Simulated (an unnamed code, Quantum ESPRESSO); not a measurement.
# Si (P6_3/mmc): from the cell to the phonon bands, part 3 of 5

How does Si (P6_3/mmc) vibrate, and is this structure a minimum?

Quantum ESPRESSO 7.5; DFT LDA, scalar-relativistic, plane waves, PseudoDojo norm-conserving pseudopotentials.

So far, highest frequency (cm⁻¹): step 7 (dispersion) 511. The relaxed cell has a = 3.805, c = 12.501 Å (conventional setting).

This is not the structure that Si takes at ambient pressure and room temperature (diamond type); it is a model or a phase of other conditions.

**9. Modes with the sum rule**

A rigid shift of the crystal must cost nothing, but grids and finite bases break this; the acoustic sum rule is imposed before the matrix is diagonalised again.

dynmat.in reads:

```
 &input
    fildyn='x.dyn1',
    asr='crystal',
    fileig='dynmat.eig',
    lperm=.true.,
 /
```

On the command line:

```
dynmat.x -in dynmat.in > dynmat.out
```

Output:

```text
[banners, grids, parts of the stress and lines that vanish by symmetry left out]
[banner, memory and clock lines left out]
Program DYNMAT v.7.5

     Reading Dynamical Matrix from file x.dyn1
     ...Force constants read
     ...epsilon and Z* read
     Acoustic Sum Rule: || Z*(ASR) - Z*(orig)|| =    1.724590E-01
     Acoustic Sum Rule: ||dyn(ASR) - dyn(orig)||=    2.038106E-06
     A direction for q was not specified:TO-LO splitting will be absent

     Polarizability (A^3 units)
     multiply by 0.188638 for Clausius-Mossotti correction
       160.253888   -0.000000    0.000000
        -0.000000  160.253888   -0.000000
        -0.000000   -0.000000  162.301141

     IR activities are in (D/A)^2/amu units

# mode   [cm-1]    [THz]      IR
    1     -0.00   -0.0000    0.0000
    2     -0.00   -0.0000    0.0000
    3      0.00    0.0000    0.0000
    4     85.65    2.5677    0.0000
    5     85.65    2.5677    0.0000
    6     93.41    2.8003    0.0000
    7     93.41    2.8003    0.0000
    8    100.13    3.0018    0.0000
    9    100.13    3.0018    0.0000
   10    230.41    6.9074    0.0000
   11    234.89    7.0419    0.0000
   12    371.78   11.1455    0.0001
   13    414.48   12.4259    0.0000
   14    476.91   14.2973    0.0000
[...]
18    497.25   14.9073    0.0000
   19    497.25   14.9073    0.0000
   20    497.45   14.9131    0.0000
   21    497.45   14.9131    0.0000
   22    510.56   15.3062    0.0000
   23    510.56   15.3062    0.0000
   24    510.56   15.3062    0.0000

Electronic dielectric permittivity tensor (relative, adimensional)
        13.848759   -0.000000    0.000000
        -0.000000   13.848759   -0.000000
        -0.000000   -0.000000   14.012903

 ... with zone-center polar mode contributions
        13.849103   -0.000000    0.000000
        -0.000000   13.849103   -0.000000
         0.000000   -0.000000   14.012917

[end of the log left out, with the tail of the file of modes that dynmat.x writes under the same name]
```

Unit eigenvectors of the mass-weighted matrix after the sum rule; no LO-TO term. Modes at Γ:

```tsv
mode	frequency (cm⁻¹)
1	0.0
2	0.0
3	0.0
4	85.6
5	85.6
6	93.4
7	93.4
8	100.1
9	100.1
10	230.4
11	234.9
12	371.8
13	414.5
14	476.9
15	487.1
16	493.4
17	493.4
18	497.2
19	497.2
20	497.4
21	497.4
22	510.6
23	510.6
24	510.6
```

Displacements in mode 4 (85.6 cm⁻¹), the largest set to 1:
```
Si1 -0.09  1.00  0.00
Si2  0.09 -1.00  0.00
Si3  0.09 -1.00  0.00
Si4 -0.09  1.00  0.00
Si5 -0.09  0.94  0.00
Si6  0.09 -0.94  0.00
Si7  0.09 -0.94  0.00
Si8 -0.09  0.94  0.00
```

Displacements in mode 9 (100.1 cm⁻¹), the largest set to 1:
```
Si1  0.47  1.00  0.00
Si2  0.47  1.00  0.00
Si3 -0.47 -1.00  0.00
Si4 -0.47 -1.00  0.00
Si5  0.47  1.00  0.00
Si6  0.47  1.00  0.00
Si7 -0.47 -1.00  0.00
Si8 -0.47 -1.00  0.00
```

The rule moves no optical mode by more than 0.1 cm⁻¹.

**10. Sum rules set otherwise: a sum rule for molecules or wires on a crystal**

This rule also removes rotations, which suits molecules and not a crystal; it is tried to see the harm.

dynmat.in reads:

```
 &input
    fildyn='x.dyn1',
    asr='zero-dim',
    fileig='dynmat.eig',
    lperm=.true.,
 /
```

On the command line:

```
dynmat.x -in dynmat.in > dynmat.out
```

Output:

```text
[banners, grids, parts of the stress and lines that vanish by symmetry left out]
[banner, memory and clock lines left out]
Program DYNMAT v.7.5

     Reading Dynamical Matrix from file x.dyn1
     ...Force constants read
     ...epsilon and Z* read
     Acoustic Sum Rule: || Z*(ASR) - Z*(orig)|| =    1.871346E-01
     Acoustic Sum Rule: ||dyn(ASR) - dyn(orig)||=    5.431970E-01
     A direction for q was not specified:TO-LO splitting will be absent

     Polarizability (A^3 units)
     multiply by 0.188638 for Clausius-Mossotti correction
       160.253888   -0.000000    0.000000
        -0.000000  160.253888   -0.000000
        -0.000000   -0.000000  162.301141

     IR activities are in (D/A)^2/amu units

# mode   [cm-1]    [THz]      IR
    1     -0.00   -0.0000    0.0000
    2     -0.00   -0.0000    0.0000
    3     -0.00   -0.0000    0.0000
    4      0.00    0.0000    0.0000
    5      0.00    0.0000    0.0000
    6      0.00    0.0000    0.0000
    7     85.65    2.5677    0.0000
    8     85.65    2.5677    0.0000
    9     98.81    2.9623    0.0000
   10    146.34    4.3870    0.0002
   11    226.34    6.7856    0.0000
   12    234.89    7.0419    0.0000
   13    362.09   10.8551    0.0002
   14    414.48   12.4259    0.0000
[...]
18    496.27   14.8778    0.0015
   19    497.22   14.9063    0.0000
   20    497.25   14.9073    0.0000
   21    497.25   14.9073    0.0000
   22    507.88   15.2257    0.0000
   23    507.95   15.2279    0.0000
   24    510.56   15.3062    0.0000

Electronic dielectric permittivity tensor (relative, adimensional)
        13.848759   -0.000000    0.000000
        -0.000000   13.848759   -0.000000
        -0.000000   -0.000000   14.012903

 ... with zone-center polar mode contributions
        13.849021    0.000047    0.000004
         0.000047   13.849075   -0.000002
         0.000004   -0.000002   14.012917

[end of the log left out, with the tail of the file of modes that dynmat.x writes under the same name]
```

The run ended normally, but on settings that are not sound.

The fault: a sum rule for molecules or wires on a crystal; 3 optical modes are projected out to zero frequency, as if they were rotations.

For a crystal the rule has to be 'simple' or 'crystal'.

Zone-centre frequencies as printed; negative means imaginary. Modes:

```tsv
mode	frequency (cm⁻¹)
1	0
2	0
3	0
4	0
5	0
6	0
7	85.65
8	85.65
9	98.81
10	146.3
11	226.3
12	234.9
13	362.1
14	414.5
15	476.9
16	485.6
17	493.4
18	496.3
19	497.2
20	497.2
21	497.2
22	507.9
23	507.9
24	510.6
```

**11. The dispersion under another sum rule (asr simple)**

The sum rule corrects the force constants themselves, so it can shift branches at any wavevector, low ones most.

matdyn.in reads:

```
 &input
    asr='simple',
    flfrc='x.fc',
    flfrq='x.freq',
    flvec='x.modes',
    q_in_band_form=.true.,
    q_in_cryst_coord=.true.,
 /
12
  0.0000000   0.0000000   0.0000000   8  ! GAMMA
  0.5000000   0.0000000   0.0000000   8  ! M
  0.3333333   0.3333333   0.0000000   8  ! K
  0.0000000   0.0000000   0.0000000   8  ! GAMMA
  0.0000000   0.0000000   0.5000000   8  ! A
  0.5000000   0.0000000   0.5000000   8  ! L
  0.3333333   0.3333333   0.5000000   8  ! H
  0.0000000   0.0000000   0.5000000   1  ! A
  0.5000000   0.0000000   0.5000000   8  ! L
  0.5000000   0.0000000   0.0000000   1  ! M
  0.3333333   0.3333333   0.5000000   8  ! H
  0.3333333   0.3333333   0.0000000   1  ! K
```

On the command line:

```
matdyn.x -in matdyn.in > matdyn.out
```

Output:

```text
[banner, memory and clock lines left out]
Program MATDYN v.7.5

 mass for atomic type   1 not given; uses mass from file x.fc
```

At the labelled points the branches move by no more than 0.1 cm⁻¹.

(Continued in part 4 of 5.)

[Host names and launcher messages were left out of these logs when they were recorded.]

[Logs are printed without paths, hosts, clocks, repeated set-up lines and the standing remarks that a program may print on its own settings, such as how far it seeks lower states.]

[Hosts, paths, dates, database ids (printed as entryN), source tags and the programs' standing remarks are cut or masked in the printed files.]
